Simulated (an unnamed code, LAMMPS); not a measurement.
# How settings change the result for amorphous polyisobutylene (as short chains C10H22) at 250 K (128 atoms), part 2 of 3

Aim: see how far forces, energy, pressure and gap of amorphous polyisobutylene (as short chains C10H22) at 250 K (128 atoms) move when the settings change, and what each change costs. A setting counts as converged where the r.m.s. difference of forces stays under 1 % of the r.m.s. force.

unnamed code; Kohn-Sham DFT, PBE+D4, PAW (set soft_2), plane waves.

The cell: 40 C and 88 H. The network of contacts between molecules at the start is that of the classical potential that made the cell. The density was typed from a rule of thumb and may lie off the real one at this temperature. Only the Γ point is sampled in the main run, in a cell whose shortest periodic width is 10 Å.

So far. Step 4 (K-mesh 2×2×2): Forces differ from the reference by 5.4 meV/Å r.m.s., 0.73 % of their size, within a tolerance of 1 %; the energy by -0.36 meV/atom and the gap by -0.061 eV. It took 67 s and 8 cycles; the reference's time can't be set against it, since the two runs asked for unlike analyses. Step 5 (Functional BLYP+D4): Forces differ from the reference by 118 meV/Å r.m.s., 16 % of their size; the pressure by -0.10 GPa and the gap by +0.072 eV.

## 6. Dispersion D3(BJ)

One dispersion term is swapped for another; the reference holds D4. Such a term doesn't depend on the density, so the levels stay.

This step: Kohn-Sham DFT, PBE+D3(BJ), PAW (set soft_2), plane waves (unnamed code).

File input.yaml:

```yaml
crystal:
  lattice:
    - [10.21753, 0.0, 0.0]
    - [0.0, 10.21753, 0.0]
    - [0.0, 0.0, 10.21753]
  atoms:
    [... the 128 atom lines of step 3 ...]
kpoints:
  mp_grid: { grid: [1, 1, 1] }
hamiltonian:
  xc: pbe
  dispersion: d3bj
scf:
  occupations: { method: fermi_dirac, width: 0.05 }
output:
  forces: true
  stress: true
  populations: true
  dos:
    method: { smearing: { sigma: 0.08 } }
    de: 0.1
    projected: { site_lists: { C: [C], H: [H] } }
  eigenvalues: true
```

Run with:

```console
$ dft run input.yaml --threads 4 --pin off --max-ram 8192MiB --backend cpu --events-out ev --progress --plain --runs-dir out
```

Numbers of over 12 decimals in the logs are rounded to 6 here.

What it wrote:

```text
[...]
Crystal: 128 atoms, lattice volume = 1066.689 Å³
Basis set: ecut = 420 eV, 20815 PW (Γ), exchange–correlation on 144×144×144 points (8 copies of the dense FFT grid, shifted against one another)
Bands: 252, of which v1, the nominal top of the filled ones, is band 124 counted from 1 (123 counted from 0)
Symmetry: 1 space group operations
[...]
k-points: 1
[...]
SCF iter   1: F=—  HF=-11458.610281 eV  |F-HF|=—  |Δ(HF+E_count)|=         —  Δρ=4.64e-3  dr2=2.26e-1  ethr=1.77e-3  ⟨swp⟩=6.0  Hψ=1194  notcnv=0  defer=34
[...]
SCF iter   7: F=—  HF=-11458.605377 eV  |F-HF|=—  |Δ(HF+E_count)|=   1.11e-6  Δρ=4.19e-6  dr2=2.11e-7  ethr=9.49e-10  ⟨swp⟩=2.0  Hψ=256  notcnv=0  defer=119
SCF iter   8: F=-11458.605377 eV  HF=-11458.605377 eV  |F-HF|=1.02e-8  |Δ(HF+E_count)|=   6.14e-8  Δρ=1.60e-6  dr2=3.23e-8  ethr=4.03e-11  ⟨swp⟩=14.0  Hψ=1689  notcnv=0
SCF 1 converged in 8 iterations: F = -11458.605377 eV  dr2 = 3.23e-8
[...]
SCF converged after 8 iterations
Free energy (F): -11458.605377 eV
[...]
Internal energy: -11458.605377 eV  (E = F + TS)
E sigma→0 (E₀):  -11458.605377 eV
Fermi energy:    1.158663 eV
[...]
Σ components = -11458.605377   (vs F -11458.605377, Δ=0.00e0)
--- Forces (eV/Å), atoms counted from 1 ---
  atom   1  C     -0.99839479    -1.16623576     1.41314597
  atom   2  C      0.48094505     1.79281644     0.26205102
  atom   3  C     -0.10728371    -0.10008209    -1.57543745
  atom   4  C      0.10053254     1.20535947     0.24003136
[...]
atom 128  H     -0.26182216    -0.45176477     0.15795604
  max |Σ_I F_I| component: 1.62e-5 eV/Å
--- Stress (GPa, compression-positive) ---
        2.018459       0.513583      -0.750824
        0.513583       3.996472       0.580507
       -0.750825       0.580508       3.717872
  P = ⅓ Tr σ = 3.2443 GPa (32.443 kbar)
--- Band table (eV) ---
[...]
--- Löwdin populations: 128 sites ---
  site symbol       q [e]
     0      C      4.4762
     1      C      4.2839
     2      C      3.9114
[...]
127      H      0.8421
  spilling = 0.010804 (of n_electrons = 248.000000)
```

Run time: 8 s. Hardware: 4 threads of Arm Neoverse V2, shared host; peak memory 1.1 GiB.

Forces differ from the reference by 4.0 meV/Å r.m.s., 0.54 % of their size; the pressure by -0.15 GPa.

## 7. Cutoff 200 eV

The basis is cut, and this run measures the price in accuracy. It goes from 420 to 200 eV.

This step: Kohn-Sham DFT, PBE+D4, PAW (set soft_2), plane waves (unnamed code).

input.yaml, as its differences from that of step 6:

```diff
@@ -11,3 +11,3 @@
   xc: pbe
-  dispersion: d3bj
+  dispersion: d4
 scf:
@@ -17,3 +17,3 @@
   stress: true
-  populations: true
+  populations: intrinsic
   dos:
@@ -23 +23,3 @@
   eigenvalues: true
+basis:
+  ecutwfc: "200 eV"
```

What it wrote:

```text
Warning: basis.ecutwfc = 200 eV is below the records' recommended 420 eV, and the density's cutoff is lower with it unless basis.ecutrho_ratio is high enough to keep the records' density cutoff: compare with a run at a higher cutoff
[...]
Crystal: 128 atoms, lattice volume = 1066.689 Å³
Basis set: ecut = 200 eV, 6859 PW (Γ), exchange–correlation on 96×96×96 points (8 copies of the dense FFT grid, shifted against one another)
Bands: 252, of which v1, the nominal top of the filled ones, is band 124 counted from 1 (123 counted from 0)
Symmetry: 1 space group operations
[...]
k-points: 1
[...]
SCF iter   1: F=—  HF=-11378.681131 eV  |F-HF|=—  |Δ(HF+E_count)|=         —  Δρ=3.81e-2  dr2=6.85e0  ethr=1.77e-3  ⟨swp⟩=5.0  Hψ=1045  notcnv=0  defer=100
[...]
SCF iter   8: F=-11377.851024 eV  HF=-11377.851024 eV  |F-HF|=1.90e-8  |Δ(HF+E_count)|=   1.05e-7  Δρ=2.10e-6  dr2=6.22e-8  ethr=4.03e-11  ⟨swp⟩=16.0  Hψ=1843  notcnv=0
SCF 1 converged in 8 iterations: F = -11377.851024 eV  dr2 = 6.22e-8
[...]
SCF converged after 8 iterations
Free energy (F): -11377.851024 eV
[...]
Internal energy: -11377.851024 eV  (E = F + TS)
E sigma→0 (E₀):  -11377.851024 eV
Fermi energy:    1.238939 eV
[...]
--- Forces (eV/Å), atoms counted from 1 ---
  atom   1  C      0.45481244    -1.22925282     1.74999388
  atom   2  C     -0.48264396     0.43444275     0.00284382
  atom   3  C     -0.24213286    -0.18336711    -1.59322652
  atom   4  C      0.74448523     1.69672051    -0.89816908
  atom   5  C      0.99542348    -0.41253348     2.90973655
  atom   6  C     -0.34964863     0.13190924     0.25658497
  atom   7  C     -0.47348997     1.35128895     0.64703264
  atom   8  C      1.19279603    -1.16544426    -1.57977529
  atom   9  C     -0.82430423    -1.99499784     0.13419746
  atom  10  C     -0.83007462    -0.54610017     0.35088556
  atom  11  H      0.03172506     0.73426140     0.03460787
  atom  12  H      0.38022043    -0.95326156    -0.07713474
  atom  13  H      0.99420772     0.43060831    -1.14171964
  atom  14  H     -0.79343760    -1.22268759     1.80979479
[...]
atom 127  H      0.39354595     1.18649203     0.52814706
  atom 128  H     -0.21460093    -0.48633199     0.06622141
  max |Σ_I F_I| component: 1.48e-4 eV/Å
--- Stress (GPa, compression-positive) ---
        6.316757       0.513648      -0.772650
        0.513648       7.667738       0.686370
       -0.772650       0.686370       7.697357
  P = ⅓ Tr σ = 7.2273 GPa (72.273 kbar)
--- Band table (eV) ---
[...]
--- intrinsic populations: 128 sites ---
  site symbol       q [e]
     0      C      4.5331
     1      C      4.3237
     2      C      3.9325
[...]
127      H      0.8521
  spilling = 0.000000 (of n_electrons = 248.000000)
```

It took 6.8 s on 4 threads; peak memory 0.54 GiB; 26 s of CPU time.

The program notes that the cutoff lies under the one recommended for these potentials.

Forces differ from the reference by 406 meV/Å r.m.s., 55 % of their size, far over a tolerance of 1 %; the energy by +627 meV/atom, the pressure by +3.8 GPa and the gap by -0.21 eV. The setting is coarser than the default on purpose.

## 8. Other settings

Changed here: basis.ecutrho_ratio = 9, scf.convergence.dr2_threshold = 1e-08, scf.mixing.algorithm = "anderson", scf.mixing.beta = 0.9 and scf.mixing.ndim = 16.

input.yaml, the sections that differ from step 7:

```yaml
scf:
  occupations: { method: fermi_dirac, width: 0.05 }
  mixing: { algorithm: anderson, beta: 0.9, ndim: 16 }
  convergence: { dr2_threshold: 1.0e-08 }
output:
  forces: true
  stress: true
  populations: true
  dos:
    method: { smearing: { sigma: 0.1 } }
    de: 0.1
    projected: { site_lists: { C: [C], H: [H] } }
  eigenvalues: true
basis:
  ecutrho_ratio: 9
# crystal, kpoints, hamiltonian: as in step 7
```

What it wrote:

```text
[...]
Crystal: 128 atoms, lattice volume = 1066.689 Å³
Basis set: ecut = 420 eV, 20815 PW (Γ), exchange–correlation on 216×216×216 points (8 copies of the dense FFT grid, shifted against one another)
Bands: 252, of which v1, the nominal top of the filled ones, is band 124 counted from 1 (123 counted from 0)
Symmetry: 1 space group operations
[...]
k-points: 1
[...]
SCF iter   1: F=—  HF=-11458.050096 eV  |F-HF|=—  |Δ(HF+E_count)|=         —  Δρ=4.65e-3  dr2=2.26e-1  ethr=1.77e-3  ⟨swp⟩=6.0  Hψ=1194  notcnv=0  defer=34
[...]
SCF iter   8: F=—  HF=-11458.043304 eV  |F-HF|=—  |Δ(HF+E_count)|=   2.18e-8  Δρ=1.70e-6  dr2=3.48e-8  ethr=1.06e-10  ⟨swp⟩=2.0  Hψ=257  notcnv=0  defer=119  κ⁻¹=1.0e-6(r=7)
SCF iter   9: F=-11458.043304 eV  HF=-11458.043304 eV  |F-HF|=3.09e-11  |Δ(HF+E_count)|=   3.82e-9  Δρ=3.82e-7  dr2=1.83e-9  ethr=4.03e-12  ⟨swp⟩=14.0  Hψ=1705  notcnv=0
SCF 1 converged in 9 iterations: F = -11458.043304 eV  dr2 = 1.83e-9
[...]
SCF converged after 9 iterations
Stability not checked: this state was not tested for a lower state beside it, because the mixer in use, unlike msr1, does not test its closes by its own steps (another_mixer; see scf.mixing.algorithm and scf.lower_state_search)
Free energy (F): -11458.043304 eV
[...]
Internal energy: -11458.043304 eV  (E = F + TS)
E sigma→0 (E₀):  -11458.043304 eV
Fermi energy:    1.158654 eV
[...]
Σ components = -11458.043304   (vs F -11458.043304, Δ=0.00e0)
--- Forces (eV/Å), atoms counted from 1 ---
  atom   1  C     -1.00988562    -1.16301140     1.40912636
  atom   2  C      0.48061543     1.79943829     0.26052242
  atom   3  C     -0.10951593    -0.10191617    -1.57567263
  atom   4  C      0.09431610     1.19794391     0.24687426
[...]
atom 128  H     -0.26207832    -0.45003446     0.15421886
  max |Σ_I F_I| component: 1.39e-5 eV/Å
--- Stress (GPa, compression-positive) ---
        2.167605       0.512274      -0.751610
        0.512274       4.153605       0.583479
       -0.751610       0.583480       3.870839
  P = ⅓ Tr σ = 3.3973 GPa (33.973 kbar)
--- Band table (eV) ---
[...]
--- Löwdin populations: 128 sites ---
  site symbol       q [e]
     0      C      4.4762
     1      C      4.2839
     2      C      3.9114
[...]
127      H      0.8421
  spilling = 0.010804 (of n_electrons = 248.000000)
```

The job ended after 13 s (4 threads; peak memory 1.7 GiB; 51 s of CPU time).

Forces differ from the reference by 0.018 meV/Å r.m.s., 0.0024 % of their size, well within a tolerance of 1 %.

## 9. All settings compared

Differences are against the plane-wave reference (Kohn-Sham DFT, PBE+D4, PAW (set soft_2), plane waves), whose r.m.s. force component is 0.741 eV/Å. Energies are set beside the reference only for runs with its functional, potentials and electron count. The program adds a Pulay correction for the finite basis to its stress, so pressure follows the cutoff otherwise than in a code without one. Times are for 4 threads of Arm Neoverse V2, shared host. The reference's time includes grids, which some other runs skip.

| run | Δ force, r.m.s. (meV/Å) | share of r.m.s. force (%) | Δ energy (meV/atom) | Δ pressure (GPa) | Δ gap (eV) | cycles | time | host memory (GiB) |
| --- | --- | --- | --- | --- | --- | --- | --- | --- |
| reference | - | - | - | - | - | 8 | 12 s | 1.1 |
| k-mesh 2×2×2 | 5.40 | 0.729 | -0.364 | -0.0072 | -0.0611 | 8 | 67 s | 5.4 |
| functional BLYP+D4 | 118 | 15.9 | - | -0.102 | 0.0724 | 8 | 11 s | 1.1 |
| dispersion D3(BJ) | 3.97 | 0.536 | - | -0.153 | 0 | 8 | 8 s | 1.1 |
| cutoff 200 eV | 406 | 54.8 | 627 | 3.83 | -0.210 | 8 | 6.8 s | 0.54 |
| basis.ecutrho_ratio = 9, scf.convergence.dr2_threshold = 1e-08, scf.mixing.algorithm = "anderson", scf.mixing.beta = 0.9 and scf.mixing.ndim = 16 | 0.018 | 0.0024 | -0.0013 | 0 | 0 | 9 | 13 s | 1.7 |

## 10. What the reference run shows

With the settings judged, the reference run is read for its physics.

Length of the force by element:

| element | coordination | atoms | mean length of the force (eV/Å) | spread | least | most |
| --- | --- | --- | --- | --- | --- | --- |
| C | all | 40 | 1.63 | 0.655 | 0.224 | 3.14 |
| H | all | 88 | 0.850 | 0.514 | 0.0669 | 2.71 |

Löwdin charges by element (they lack the spilled electrons, 0.021 e an atom on average):

| element | coordination | atoms | mean charge (e) | spread | least | most |
| --- | --- | --- | --- | --- | --- | --- |
| C | all | 40 | -0.311 | 0.214 | -0.482 | 0.100 |
| H | all | 88 | 0.172 | 0.0112 | 0.144 | 0.204 |

States in the cell by windows of 1 eV, zero at the Fermi level; the larger projections on atomic orbitals stand beside the total:

| from (eV) | to (eV) | total | C p | H s | C s |
| --- | --- | --- | --- | --- | --- |
| -14 | -13 | 16.6 | 3.1 | 5.3 | 7.9 |
| -13 | -12 | 15.4 | 2.9 | 4.8 | 7.5 |
| -12 | -11 | 8.0 | 2.0 | 2.7 | 3.2 |
| -11 | -10 | 0.0 | 0.0 | 0.0 | 0.0 |
| -10 | -9 | 11.2 | 5.3 | 2.8 | 2.9 |
| -9 | -8 | 4.9 | 2.4 | 1.4 | 1.0 |
| -8 | -7 | 29.8 | 20.9 | 7.6 | 0.7 |
| -7 | -6 | 28.0 | 19.0 | 8.2 | 0.5 |
| -6 | -5 | 32.1 | 20.6 | 10.9 | 0.3 |
| -5 | -4 | 44.1 | 28.0 | 15.5 | 0.3 |
| -4 | -3 | 25.8 | 18.5 | 6.8 | 0.4 |
| -3 | -2 | 8.1 | 6.2 | 1.7 | 0.1 |
| -2 | 2 | 0.0 | 0.0 | 0.0 | 0.0 |
| 2 | 3 | 1.9 | 0.1 | 0.8 | 0.6 |
| 3 | 4 | 7.6 | 1.1 | 2.9 | 1.2 |
| 4 | 5 | 21.0 | 3.8 | 7.9 | 2.6 |

Between -18 and -14 eV lie 24 more states.

The levels nearest the highest filled one (over half full), pooled over k-points and spins:

| level less the highest filled one (eV) | occupation |
| --- | --- |
| -0.296 | 2 |
| -0.248 | 2 |
| -0.114 | 2 |
| -0.0573 | 2 |
| -0.0384 | 2 |
| 0 | 2 |
| 5.69 | 0 |
| 6.46 | 0 |
| 6.63 | 0 |
| 6.76 | 0 |
| 6.80 | 0 |
| 6.83 | 0 |

Electrostatic potential energy in the bc plane at fractional x = 0.447, with atoms of H and C within 0.2 Å of it. With pseudopotentials it is smooth inside the atoms' cores, unlike the true potential.

Ten even steps from '0' (-35 eV) to '9' (5 eV), each cell a mean:
```
79999999988850017999999999951
99999999987740017899999999998
99999999877875454575799999999
99999998427999840030499999999
99999999658999851266899999999
89999999999999832789999999987
68864899999999944899999999830
88876899999999999999999999976
99999999999999999999999999999
99999999999999999988999999999
65689999999999999723899999998
00179999999999999735999999996
00168999999999998657999999996
23689999999999953568999999997
06999999999999822788999999994
68999999999999988999999999998
99999899999999999999999999999
99999899999999999999999999999
99999999999999999999999999989
99999999999999999999999999736
78889999999999887548999999735
47779999999999855228999999974
47889999999998755789999999974
68999999999985468999999999951
```
Columns run along b (10.2 Å; values clipped at the 3rd and 97th percentile), rows up along c (10.2 Å). Atoms in or near the plane, at fractional coordinates: H at (0.64, 0.54), H at (0.55, 0.40), C at (0.04, 0.49), H at (0.96, 0.72), H at (0.00, 0.39), H at (0.94, 0.16), H at (0.97, 0.99), C at (0.48, 0.95), H at (0.61, 0.11), H at (0.31, 0.83), H at (0.67, 0.85), H at (0.54, 0.74).

(Continued in part 3 of 3.)

[Logs are printed without paths, hosts, clocks, repeated set-up lines and the standing remarks that a program may print on its own settings, such as how far it seeks lower states.]

[Hosts, paths, dates, database ids (printed as entryN), source tags and the programs' standing remarks are cut or masked in the printed files.]
